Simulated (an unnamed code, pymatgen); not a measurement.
# Diffraction from Na3Sc with vacancies on the Sc site 1

Space group P6_3/mmc (no. 194), a = 7.1425 Å, c = 5.7862 Å.

```
site  atom       x       y    z
  2d    Sc     1/3     2/3  3/4
  6h    Na  0.8307  0.6614  3/4
```

The structure is made up (other elements in a known structure type) and was relaxed with DFT (PBE) in that symmetry; it need not be stable.

Calculated pattern (pymatgen): kinematic powder X-ray diffraction, neutral independent atoms without anomalous dispersion, Lorentz-polarisation factor of an unpolarised beam without monochromator, no thermal factor.

Radiation: Mo Kα (mean) X-rays, λ = 0.71073 Å; lines of intensity 0.1 or more. Sites are counted in the order of the table. The series: vacancies on the Sc site 1. At x = 0.2 the mixed sites hold 0.8 Sc (multiplicity 2), and the other members scale with x.

Line positions don't change along the series; relative intensities do.

```
2θ (°)  hkl  x = 0   0.02    0.2
  6.59  100    5.3    5.0    2.4
  9.65  101    8.8    8.2    3.1
 11.42  110    4.2    3.9    1.6
 13.20  200   23.2   23.2   23.2
 14.11  002   26.1   26.1   26.1
 14.97  201  100.0  100.0  100.0
 15.59  102    1.1    1.1    0.5
 17.49  210    0.3    0.3   <0.1
 18.19  112    2.2    2.0    0.8
 18.87  211    3.5    3.3    1.4
 19.37  202   16.1   16.1   16.1
 19.85  300    0.8    0.8    0.3
 21.09  301   <0.1   <0.1    0.1
 22.25  103    0.8    0.7    0.3
 22.54  212    0.3    0.2   <0.1
 22.96  220   19.1   19.1   19.2
 23.91  310    0.3    0.3    0.1
 24.44  302    0.9    0.8    0.3
 24.95  311    1.1    1.1    0.4
```

Among lines that reach an intensity of 2 and stay in both lists, at x = 0.2 101 falls most (8.8 to 3.1). Each list is scaled to its own strongest line, so a change of that line moves all others; ratios of lines are what counts.

Q: Read x from I(220) = 19.15, I(101) = 4.34.

The ratio I(220)/I(101) runs 2.171 at 0, 2.344 at 0.02, 6.161 at 0.2. The sample's 4.412 interpolates to 0.138 on a logarithmic scale of the ratio; the value used was 0.15, and the gap shows how far the curve bends between the points.

The same ends with neutrons of λ = 1.622 Å (no thermal factor), 2θ from 10° to 85°, the lines of either list (24 at most); a dash means under 0.1:

```
2θ (°)  hkl  x = 0    0.2
 15.07  100   12.7    8.4
 22.13  101   31.6   20.0
 26.25  110   15.7   10.1
 30.40  200   21.2   21.2
 32.56  002   24.9   24.9
 34.59  201  100.0  100.0
 36.05  102    4.7    3.2
 40.59  210    2.9    1.7
 42.29  112   13.0    8.3
 43.94  211   19.4   12.8
 45.15  202   20.7   20.7
 46.32  300    5.5    3.5
 52.27  103    6.5    4.2
 52.97  212    3.6    2.1
 54.02  220   30.6   30.6
 56.42  310    2.2    1.5
 57.76  302    7.7    4.9
 59.09  311   10.9    6.9
 59.41  203   39.6   39.6
 63.26  400    6.0    6.0
 64.52  222   46.6   46.6
 65.76  401   34.0   34.0
 66.06  213   10.1    6.7
 66.68  312    3.5    2.3
```

Measured cost of this study's runs, whether or not they are used above (Na3Sc), all on 4 threads of Intel Xeon Platinum 8488C (Sapphire Rapids), shared host:

| program | run | level | atoms | k-mesh | cutoff | runs | wall time |
| --- | --- | --- | --- | --- | --- | --- | --- |
| pymatgen | X-ray powder pattern | – | – | – | – | 4 | 1.3 to 1.6 s each |
| pymatgen | neutron powder pattern | – | – | – | – | 2 | 1.4 to 1.5 s each |
| unnamed code | cell relaxation | PBE | 8 | 5×5×5 | 420 eV | 1 | 10 s |

[Logs are printed without paths, hosts, clocks, repeated set-up lines and the standing remarks that a program may print on its own settings, such as how far it seeks lower states.]

[A formula made up here can match a known compound.]
